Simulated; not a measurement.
## Quasiparticle gap of PbO (honeycomb monolayer)

How far does one-shot GW move the PBE gap of PbO (honeycomb monolayer)?

Main program and level: unnamed code; PBE, then G0W0 on it, plane waves, PAW.

**1. The structure**

The cell holds 2 atoms: 1 Pb and 1 O. Cell: a = 3.292 Å, b = 3.292 Å, c = 28.000 Å, α = 90.0°, β = 90.0°, γ = 120.0°. Vacuum lies along c.

The start is a generated structure, not a measured one. Spin-orbit coupling is left out unless a step names it. The default PAW set here is soft_2. Its files were made with PBE. The Coulomb interaction is cut off across the vacuum.

**2. Relaxation**

Gaps follow bond lengths, so the structure is brought to rest first.

This step: DFT, PBE, plane waves, PAW.

File input.yaml:

```yaml
crystal:
  lattice:
    - [3.2921299104, 0.0, 0.0]
    - [-1.6460649552, 2.851068135, 0.0]
    - [0.0, 0.0, 28.0]
  atoms:
    - { symbol: Pb, position: [0.3333333333, 0.6666666667, 0.4928571429] }
    - { symbol: O, position: [0.6666666667, 0.3333333333, 0.5071428571] }
  periodic: [true, true, false]
kpoints:
  mp_grid: { grid: [9, 9, 1] }
hamiltonian:
  xc: pbe
scf:
  occupations: { method: fermi_dirac, width: 0.02 }
relax:
  f_tol: 0.01
  max_steps: 100
  cell: {}
output:
  write_density: true
  write_potential: true
  elf: true
  volumetric_format: npy
```

Launch:

```console
> dft run input.yaml --threads 4 --pin off --max-ram 13824MiB --backend cpu --events-out ev --progress --plain --runs-dir out
```

Numbers of over 12 decimals in the logs are rounded to 6 here.

What it wrote:

```text
Engine: dft, aarch64-unknown-linux-gnu
Pseudopotentials: kind: paw
Pseudopotential: Pb, paw, valence charge 14, recommended cutoff 420 eV (normal), Pb.paw
Pseudopotential: O, paw, valence charge 6, recommended cutoff 420 eV (normal), O.paw
Functional definition: PBE
  parameter kappa = 0.804
  parameter beta = 0.066725
  exchange = pbe_x(kappa = kappa, mu = beta*pi^2/3)
  correlation = pbe_c(beta = beta)
Crystal: 2 atoms, lattice volume = 262.810 Å³
Basis set: ecut = 420 eV, 5205 PW (Γ), exchange–correlation on 48×48×384 points (8 copies of the dense FFT grid, shifted against one another)
Bands: 14, of which v1, the nominal top of the filled ones, is band 10 counted from 1 (9 counted from 0)
Symmetry: 6 space group operations
Space group: P3m1 (ITA 156), of the structure as read, at distance tolerance 6.4e-5 Å
k-points: 12 of 81 (time reversal used)
Non-local potential: Pb, projectors of the file, l = 0: 2, l = 1: 2, l = 2: 2, l = 3: 2
Non-local potential: O, projectors of the file, l = 0: 2, l = 1: 2, l = 2: 1
PAW form: soft (Blöchl's): semilocal exchange-correlation on the pseudo side does not see the compensation charge
PAW one-centre angular grid: Pb, 590 points (default); XC on 64 Gauss nodes
PAW one-centre angular grid: O, 110 points (default); XC on 64 Gauss nodes
Initial density: superposition of atomic densities (neutral atoms: chi_scale 0, normalization atom), corrected by the library's trained network
Initial wavefunctions: pseudopotential atomic-orbital guess
Functional: x = pbe(κ = 0.804, μ = 0.219515), c = pbe(β = 0.066725)
SCF iter   1: F=—  HF=-12469.513822 eV  |F-HF|=—  |Δ(HF+E_count)|=         —  Δρ=4.95e-3  dr2=6.29e-2  ethr=1.77e-3  ⟨swp⟩=14.5  Hψ=1926  notcnv=0
preconditioner: auto → none  [insulator: Δε(μ)=0.699 eV  Ē_g=17.056 eV  σ=0.020 eV  W_gap=1.00  n_scr=14 (ndim 8)  ℏωp=10.2 eV  f_vac=0.799  D(μ)=0.00/eV (n_scr^D=0)  ε∞_Penn≈1.4]
SCF iter   2: F=—  HF=-12469.510499 eV  |F-HF|=—  |Δ(HF+E_count)|=   3.32e-3  Δρ=2.94e-3  dr2=1.81e-2  ethr=3.14e-4  ⟨swp⟩=4.2  Hψ=522  notcnv=0
SCF iter   3: F=—  HF=-12469.511439 eV  |F-HF|=—  |Δ(HF+E_count)|=   9.40e-4  Δρ=1.76e-3  dr2=8.65e-3  ethr=9.07e-5  ⟨swp⟩=5.8  Hψ=529  notcnv=0
SCF iter   4: F=—  HF=-12469.510047 eV  |F-HF|=—  |Δ(HF+E_count)|=   1.39e-3  Δρ=2.65e-4  dr2=2.99e-4  ethr=4.32e-5  ⟨swp⟩=5.2  Hψ=429  notcnv=0
SCF iter   5: F=—  HF=-12469.510155 eV  |F-HF|=—  |Δ(HF+E_count)|=   1.08e-4  Δρ=2.50e-4  dr2=4.40e-4  ethr=1.50e-6  ⟨swp⟩=3.7  Hψ=512  notcnv=0
SCF iter   6: F=—  HF=-12469.510090 eV  |F-HF|=—  |Δ(HF+E_count)|=   6.51e-5  Δρ=6.20e-5  dr2=1.27e-5  ethr=1.50e-6  ⟨swp⟩=3.6  Hψ=358  notcnv=0
SCF iter   7: F=—  HF=-12469.510117 eV  |F-HF|=—  |Δ(HF+E_count)|=   2.75e-5  Δρ=1.30e-5  dr2=3.99e-7  ethr=6.36e-8  ⟨swp⟩=3.7  Hψ=427  notcnv=0
SCF iter   8: F=-12469.510118 eV  HF=-12469.510118 eV  |F-HF|=8.27e-9  |Δ(HF+E_count)|=   3.46e-7  Δρ=2.39e-6  dr2=8.14e-9  ethr=5.00e-10  ⟨swp⟩=15.4  Hψ=1618  notcnv=0
SCF 1 converged in 8 iterations: F = -12469.510118 eV  dr2 = 8.14e-9
  greatest PAW one-centre occupation: 0.981 electrons in one spin orbital (limit 2), on the Pb atom at site 0 (counted from 0), in its partial waves of l = 2
relax step   1: F+E_penalty+E_count = -12469.51011777 eV  Δ(F+E_penalty+E_count) = +0.000e0 eV  max|allowed force component| = 6.829e0 eV/Å  Δτ_max = 0.0000 Å  P = +35.807 N/m  Ω = 262.810 Å³  fix = [c, alpha, beta]  reactions: c +0.000 N/m  (8 SCF iters, dr2 threshold 1.00e-7 eV, accepted)
[... from here on, the SCF cycles and remarks between the steps are left out ...]
relax step   2: F+E_penalty+E_count = -12472.16920571 eV  Δ(F+E_penalty+E_count) = -2.659e0 eV  max|allowed force component| = 3.540e0 eV/Å  Δτ_max = 0.1952 Å  P = +12.508 N/m  Ω = 272.238 Å³  energy of the carried Pulay correction = -2.263e-3 eV  fix = [c, alpha, beta]  reactions: c +0.000 N/m  (10 SCF iters, dr2 threshold 2.00e-7 eV, accepted)
relax step   3: F+E_penalty+E_count = -12472.69928536 eV  Δ(F+E_penalty+E_count) = -5.301e-1 eV  max|allowed force component| = 7.139e-1 eV/Å  Δτ_max = 0.1947 Å  P = +2.786 N/m  Ω = 270.983 Å³  energy of the carried Pulay correction = -1.967e-3 eV  fix = [c, alpha, beta]  reactions: c +0.000 N/m  (10 SCF iters, dr2 threshold 2.00e-7 eV, accepted)
relax step   4: F+E_penalty+E_count = -12472.80928477 eV  Δ(F+E_penalty+E_count) = -1.100e-1 eV  max|allowed force component| = 1.546e-1 eV/Å  Δτ_max = 0.0673 Å  P = +2.492 N/m  Ω = 284.339 Å³  energy of the carried Pulay correction = -5.054e-3 eV  fix = [c, alpha, beta]  reactions: c +0.000 N/m  (7 SCF iters, dr2 threshold 2.00e-7 eV, accepted)
relax step   5: F+E_penalty+E_count = -12472.84867107 eV  Δ(F+E_penalty+E_count) = -3.939e-2 eV  max|allowed force component| = 1.813e-1 eV/Å  Δτ_max = 0.0277 Å  P = +1.308 N/m  Ω = 296.622 Å³  energy of the carried Pulay correction = -7.764e-3 eV  fix = [c, alpha, beta]  reactions: c +0.000 N/m  (7 SCF iters, dr2 threshold 2.00e-7 eV, accepted)
relax step   6: F+E_penalty+E_count = -12472.85993452 eV  Δ(F+E_penalty+E_count) = -1.126e-2 eV  max|allowed force component| = 4.493e-2 eV/Å  Δτ_max = 0.0099 Å  P = -0.038 N/m  Ω = 307.361 Å³  energy of the carried Pulay correction = -1.004e-2 eV  fix = [c, alpha, beta]  reactions: c -0.000 N/m  (7 SCF iters, dr2 threshold 2.00e-7 eV, accepted)
relax step   7: F+E_penalty+E_count = -12472.85996622 eV  Δ(F+E_penalty+E_count) = -3.170e-5 eV  max|allowed force component| = 6.735e-3 eV/Å  Δτ_max = 0.0048 Å  P = +0.015 N/m  Ω = 307.999 Å³  energy of the carried Pulay correction = -1.017e-2 eV  fix = [c, alpha, beta]  reactions: c +0.000 N/m  (6 SCF iters, dr2 threshold 1.26e-7 eV, accepted)
relax step   8: F+E_penalty+E_count = -12472.89283158 eV  Δ(F+E_penalty+E_count) = -3.287e-2 eV  max|allowed force component| = 8.161e-3 eV/Å  Δτ_max = 0.0000 Å  P = +0.531 N/m  Ω = 307.999 Å³  fix = [c, alpha, beta]  reactions: c +0.000 N/m  stress off target by 5.31e-1 N/m on what of the cell is left free  SCF on the basis re-selected at this cell (its energy is not comparable with the rows above)  (9 SCF iters)
relax step   9: F+E_penalty+E_count = -12472.89580495 eV  Δ(F+E_penalty+E_count) = -2.973e-3 eV  max|allowed force component| = 1.401e-2 eV/Å  Δτ_max = 0.0148 Å  P = +0.083 N/m  Ω = 315.145 Å³  energy of the carried Pulay correction = -1.926e-3 eV  fix = [c, alpha, beta]  reactions: c +0.000 N/m  (6 SCF iters, dr2 threshold 2.00e-7 eV, accepted)
relax step  10: F+E_penalty+E_count = -12472.89546988 eV  Δ(F+E_penalty+E_count) = +3.351e-4 eV  max|allowed force component| = 3.275e-3 eV/Å  Δτ_max = 0.0061 Å  P = +0.015 N/m  Ω = 317.216 Å³  energy of the carried Pulay correction = -2.550e-3 eV  fix = [c, alpha, beta]  reactions: c +0.000 N/m  (7 SCF iters, dr2 threshold 1.58e-8 eV, accepted)
relax step  11: F+E_penalty+E_count = -12472.89817735 eV  Δ(F+E_penalty+E_count) = -2.707e-3 eV  max|allowed force component| = 3.546e-3 eV/Å  Δτ_max = 0.0000 Å  P = +0.030 N/m  Ω = 317.216 Å³  fix = [c, alpha, beta]  reactions: c +0.000 N/m  stress off target by 3.03e-2 N/m on what of the cell is left free  SCF on the basis re-selected at this cell (its energy is not comparable with the rows above)  (7 SCF iters)
basis re-selected at this cell: Δ(F+E_penalty+E_count) = -2.707e-3 eV, ΔP = +0.015 N/m vs the last step (what re-selecting the basis moved, of the pressure what is left beyond the Pulay correction that the steps carried, after the strain that the cell walked since its last selection, with what the two solves' SCF thresholds leave and, on support functions, any second-order correction that the steps lacked; it is no measure of the basis error at this ecutwfc). The dense FFT grid was sized anew with the basis: this SCF ran on 25×25×192 points, the steps before it on 24×24×192, so part of this shift can come from that change (see relax.cell in the input reference). [rest of the remark cut]
WARN: The output density's exchange-correlation potential varies sharply where the density is thin. Do not read a vacuum level from v_tot or v_xc, or from such a field of the output density. On a cell that repeats whose density bears no net charge and no dipole along the vacuum's axis use v_es (v_loc + v_h of the components); under efield.dipole_correction with no amplitude use v_es + v_field, which holds any externa [...]
SCF converged after 7 iterations
Free energy (F): -12472.898177 eV
Harris-Foulkes:  -12472.898177 eV  (|F-HF|=2.10e-9)
Internal energy: -12472.898177 eV  (E = F + TS)
E sigma→0 (E₀):  -12472.898177 eV
Fermi energy:    -4.877672 eV
--- Per-component energies (eV) ---
  E_band       = -325.314161
  E_kinetic    = 461.627297
  E_local      = -21344.981062  (includes V_loc(G=0)·N_el)
  E_nonlocal   = 398.739361
  E_hartree    = 10377.472555
  E_xc         = -293.509468
  E_vxc        = -225.112294  (∫ρ·V_xc dr)
  E_paw        = -10563.695825  (= ΣΔE_a)
  E_vpaw       = -370.534978  (= ΣTr[D̂ρ^β])
  E_aug_tail   = 0.002390  (compensation charges beyond the density's cutoff)
  E_ewald      = 8491.446576
  E_smearing   = -0.000000  (= −TS)
  E_closure    = -0.000000  (closes the sum)
  Σ components = -12472.898177   (vs F -12472.898177, Δ=0.00e0)
--- Forces (eV/Å), atoms counted from 1 ---
  atom   1  Pb     0.00000000     0.00000000    -0.00354601
  atom   2  O      0.00000000     0.00000000     0.00354572
  max |Σ_I F_I| component: 2.92e-7 eV/Å
--- 2D stress c σ (N/m, compression-positive) ---
        0.030300      -0.000000      -0.000000
       -0.000000       0.030300      -0.000000
       -0.000000      -0.000000       0.000000
  P = ½ c Tr σ = 0.0303 N/m
--- Band table (eV; the first three rows and the last of 12) ---
  k-point 0: bands = [... 6 lower, -12.3096, -7.0758, -7.0758, -6.2555, -4.0205, -1.3773 (-1.4080°), -0.6367, 0.5325]
  k-point 1: bands = [... 6 lower, -12.2981, -7.4668, -7.1730, -6.0429, -3.6755, -1.1881 (-1.2185°), -0.4551, 0.6087]
  k-point 2: bands = [... 6 lower, -12.3277, -7.9640, -7.4159, -5.8501, -2.9141, -0.9315 (-0.9324°), -0.5142, 0.1470]
  k-point 11: bands = [... 6 lower, -12.6253, -9.1174, -7.3233, -5.9056, -2.0635, -1.1761, -0.2710, 2.8102]
  ° read free of the cell's end (the report's vacuum.weakly_bound_levels)
--- Relaxed structure (9 steps of the walk, 9 accepted, 2 SCFs on fresh bases) ---
  F+E_penalty+E_count = -12472.89817735 eV   max|allowed force component| = 3.546e-3 eV/Å   (the final SCF, on the basis selected at the relaxed cell)
  cell:  # Å, volume = 317.2164 Å³
    - [3.616875, 2.403596540990874e-17, 0]
    - [-1.808438, 3.132306, 0]
    - [0, 0, 28.0]
  atoms:
    - { symbol: Pb, position: [0.333333, 0.666667, 0.483593] }
    - { symbol: O, position: [0.666667, 0.333333, 0.516407] }
```

It took 17 s on 4 threads of Arm Neoverse V1, shared host; peak memory 0.55 GiB.

Relaxation path:

| step | energy less that of the first step (eV) | largest force component (eV/Å) | volume (Å³) |
| --- | --- | --- | --- |
| 1 | 0.0000 | 6.8294 | 262.81 |
| 2 | -2.6591 | 3.5396 | 272.24 |
| 3 | -3.1892 | 0.7139 | 270.98 |
| 4 | -3.2992 | 0.1546 | 284.34 |
| 5 | -3.3386 | 0.1813 | 296.62 |
| 6 | -3.3498 | 0.0449 | 307.36 |
| 7 | -3.3498 | 0.0067 | 308.00 |
| 8* | -3.3827 | 0.0082 | 308.00 |
| 9 | -3.3857 | 0.0140 | 315.15 |
| 10 | -3.3854 | 0.0033 | 317.22 |
| 11* | -3.3881 | 0.0035 | 317.22 |

Relaxation steps marked * repeat the geometry before them on a plane-wave basis chosen anew for their cell, so energy and pressure can jump there.

Forces are held to the 6 operations that the run works with; a distortion that breaks them can't arise in this run.

```
cell as run  before  after  change
      a (Å)   3.292  3.617  +9.9 %
      b (Å)   3.292  3.617  +9.9 %
```

The atoms that moved most (Å, along periodic axes as changes of fractional coordinates times the final cell, across vacuum about the mean position):

```csv
atom,dx,dy,dz,length
Pb1,0.000,0.000,-0.259,0.259
O2,0.000,0.000,0.259,0.259
```

Final coordinates:

```cif
data_structure
_symmetry_space_group_name_H-M 'P 1'
_symmetry_Int_Tables_number 1
_cell_length_a 3.6169
_cell_length_b 3.6169
_cell_length_c 28.0000
_cell_angle_alpha 90.000
_cell_angle_beta 90.000
_cell_angle_gamma 120.000
_cell_volume 317.22
loop_
_atom_site_label
_atom_site_type_symbol
_atom_site_fract_x
_atom_site_fract_y
_atom_site_fract_z
_atom_site_occupancy
Pb1 Pb 0.33333 0.66667 0.48359 1
O2 O 0.66667 0.33333 0.51641 1
```

**3. The PBE band structure**

The cheap functional maps the bands first; the places of the edges decide which points the dearer methods must see.

The cell differs from the one that the last finished run ended in (c 28.000 → 25.000 Å).

File input.yaml:

```yaml
crystal:
  lattice:
    - [3.616875005, 0.0, 0.0]
    - [-1.8084375025, 3.1323056367, 0.0]
    - [0.0, 0.0, 25.0]
  atoms:
    - { symbol: Pb, position: [0.3333333333, 0.6666666667, 0.4816239087] }
    - { symbol: O, position: [0.6666666667, 0.3333333333, 0.5183760913] }
  periodic: [true, true, false]
kpoints:
  mp_grid: { grid: [6, 6, 1] }
  band_path:
    path:
      - [0, 0, 0]
      - [0.5, 0, 0]
      - [0.3333333333333, 0.3333333333333, 0]
      - [0, 0, 0]
    npoints: 10
hamiltonian:
  xc: pbe
scf:
  occupations: { method: fermi_dirac, width: 0.02 }
  n_extra_bands: 4
output:
  eigenvalues: true
  forces: true
  stress: true
  write_density: true
  write_potential: true
  elf: true
  volumetric_format: npy
```

What it wrote:

```text
[...]
Crystal: 2 atoms, lattice volume = 283.229 Å³
Basis set: ecut = 420 eV, 5507 PW (Γ), exchange–correlation on 50×50×360 points (8 copies of the dense FFT grid, shifted against one another)
Bands: 14, of which v1, the nominal top of the filled ones, is band 10 counted from 1 (9 counted from 0)
Symmetry: 6 space group operations
[...]
k-points: 7 of 36 (time reversal used)
[...]
SCF iter   1: F=—  HF=-12472.898325 eV  |F-HF|=—  |Δ(HF+E_count)|=         —  Δρ=2.02e-3  dr2=1.72e-2  ethr=1.77e-3  ⟨swp⟩=10.7  Hψ=884  notcnv=0
[...]
SCF iter   7: F=-12472.898006 eV  HF=-12472.898006 eV  |F-HF|=7.57e-8  |Δ(HF+E_count)|=   2.77e-6  Δρ=4.13e-6  dr2=3.44e-8  ethr=5.00e-10  ⟨swp⟩=21.0  Hψ=1082  notcnv=0
SCF 1 converged in 7 iterations: F = -12472.898006 eV  dr2 = 3.44e-8
[...]
NSCF: frozen V_eff on 31 k-points
[...]
SCF converged after 7 iterations
Free energy (F): -12472.898006 eV
[...]
Internal energy: -12472.898006 eV  (E = F + TS)
E sigma→0 (E₀):  -12472.898006 eV
Fermi energy:    -4.884224 eV
[...]
--- Forces (eV/Å), atoms counted from 1 ---
  atom   1  Pb     0.00000000    -0.00000000    -0.00233737
  atom   2  O      0.00000000     0.00000000     0.00221918
  max |Σ_I F_I| component: 1.18e-4 eV/Å
--- 2D stress c σ (N/m, compression-positive) ---
        0.031594      -0.000000       0.000000
       -0.000000       0.031594       0.000000
        0.000000       0.000000       0.000000
  P = ½ c Tr σ = 0.0316 N/m
--- Band table (eV; the first three rows and the last of 7) ---
  k-point 0: bands = [... 6 lower, -12.3097, -7.0755, -7.0755, -6.2554, -4.0207, -1.3580 (-1.4094°), -0.3831, 0.8646]
  k-point 1: bands = [... 6 lower, -12.3000, -7.7425, -7.2822, -5.9275, -3.3119, -0.9473 (-0.9928°), -0.1348, 0.1942]
  k-point 2: bands = [... 6 lower, -12.4908, -8.1309, -7.6865, -5.8231, -2.7366, -1.3827 (-1.3826°), 0.3376, 1.2564]
  k-point 6: bands = [... 6 lower, -12.6252, -9.1172, -7.3230, -5.9054, -2.0634, -1.1761, -0.2710, 2.8095]
  ° read free of the cell's end (the report's vacuum.weakly_bound_levels)
```

It took 2.6 s on 4 threads; peak memory 0.49 GiB.

Numbers from this step:

| Item | Value |
| --- | --- |
| filled bands | 10 |
| gap | 1.764 eV |
| valence top at | k = (0.200, 0.200, 0.000) |
| conduction bottom at | Γ |
| least direct gap | 2.235 eV |
| cell height | 25 Å |
| thickness between outer atoms | 0.9188 Å |
| ionisation potential (top face) | 7.109 eV |
| electron affinity (top face) | 5.345 eV |

The gap is indirect, with the least direct gap 0.47 eV higher.

Electronic bands along the path, in eV, zero at the top of the highest nominally filled band:

```
  point  band 7  band 8  band 9  band 10  band 11  band 12  band 13  band 14
      Γ   -6.53   -1.29   -1.29    -0.47     1.76     4.43     5.40     6.65
halfway   -6.57   -2.26   -1.70    -0.04     3.04     4.59     5.44     6.36
      M   -6.93   -2.22   -2.10    -0.19     2.48     5.13     7.40     7.57
halfway   -6.88   -2.90   -1.74    -0.14     3.03     5.27     5.92     7.77
      K   -6.84   -3.33   -1.54    -0.12     3.72     4.61     5.51     8.59
halfway   -6.61   -2.24   -2.00     0.00     3.49     4.44     5.65     6.48
      Γ   -6.53   -1.29   -1.29    -0.47     1.76     4.43     5.40     6.65
```

The electronic bands as a text plot (rows in eV, shown from -8.0 to 6.0 only):

```
    5.7 |+++++++  ++++             +++++++++++++++++++   ++++++++
    5.1 |       ++        ++++++++++++++     ++       +++++
    4.5 |+++++++  ++++++++              +++++  +++++++     ++++++
    3.9 |                               +++++     ++
    3.3 |           ++              ++++     +++++  ++
    2.8 |       ++++  ++++++++++++++                  +++++
    2.2 |   ++++                                           ++
    1.6 |+++                                                 ++++
    1.0 |
    0.4 |
   -0.2 | ******************************************************
   -0.7 |*                                                      *
   -1.3 |*********                    *******            ********
   -1.9 |   **************************       ****************
   -2.5 |         *****************            *******
   -3.1 |                          ************
   -3.6 |
   -4.2 |
   -4.8 |
   -5.4 |
   -6.0 |
   -6.5 |*****************                   ********************
   -7.1 |                 *******************
   -7.7 |
         Γ                   M           K                      Γ
```

Electrostatic potential energy in the ca plane at fractional y = 0.333, with atoms of O within 0.2 Å of it. With pseudopotentials it is smooth inside the atoms' cores, unlike the true potential.

Ten even steps from '0' (-16 eV) to '9' (2 eV), each cell a mean:
```
88888888888888888776556679999999999999999999
88888888888888888877772006999999999999999999
88888888888888888888860001999999999999999999
88888888888888888877870003999999999999999999
88888888888888888777665248999999999999999999
88888888888888888765445679999999999999999999
88888888888888887764102578999999999999999999
88888888888888887763001478999999999999999999
88888888888888888765324678999999999999999999
```
Columns run along c (16.0 Å, from fractional 0.18 to 0.82 of the cell; values clipped at the 3rd and 97th percentile), rows up along a (3.6 Å). Atoms in or near the plane, at fractional coordinates: O at (0.52, 0.67).

ELF in the ca plane at fractional y = 0.333, with atoms of O within 0.2 Å of it. It is the smooth field of the valence electrons, not physical close to the nuclei.

Ten even steps from '0' (0.00) to '9' (0.85), each cell a mean:
```
00000000000000001222224676420000000000000000
00000000000000000001258899741000000000000000
00000000000000000001379579852000000000000000
00000000000000000001379789852000000000000000
00000000000000000111237888631000000000000000
00000000000000012343322343210000000000000000
00000000000000124565442110000000000000000000
00000000000000125665543210000000000000000000
00000000000000013555432221100000000000000000
```
Columns run along c (16.0 Å, from fractional 0.18 to 0.82 of the cell), rows up along a (3.6 Å). Atoms in or near the plane, at fractional coordinates: O at (0.52, 0.67).

(Part 1 of 2 ends here.)

[Paths, hosts, dates, memory and timing lines, banners, echoed tables and standing remarks are left out of the program output.]

[Logs are printed without paths, hosts, clocks, repeated set-up lines and the standing remarks that a program may print on its own settings, such as how far it seeks lower states.]

[Runs of the session that timed out or met a known fault of the program may be left out.]

[Cells called generated may have been cut or substituted from an entry of the Crystallography Open Database or the Materials Project.]

[Hosts, paths, dates, database ids (printed as entryN), source tags and the programs' standing remarks are cut or masked in the printed files.]
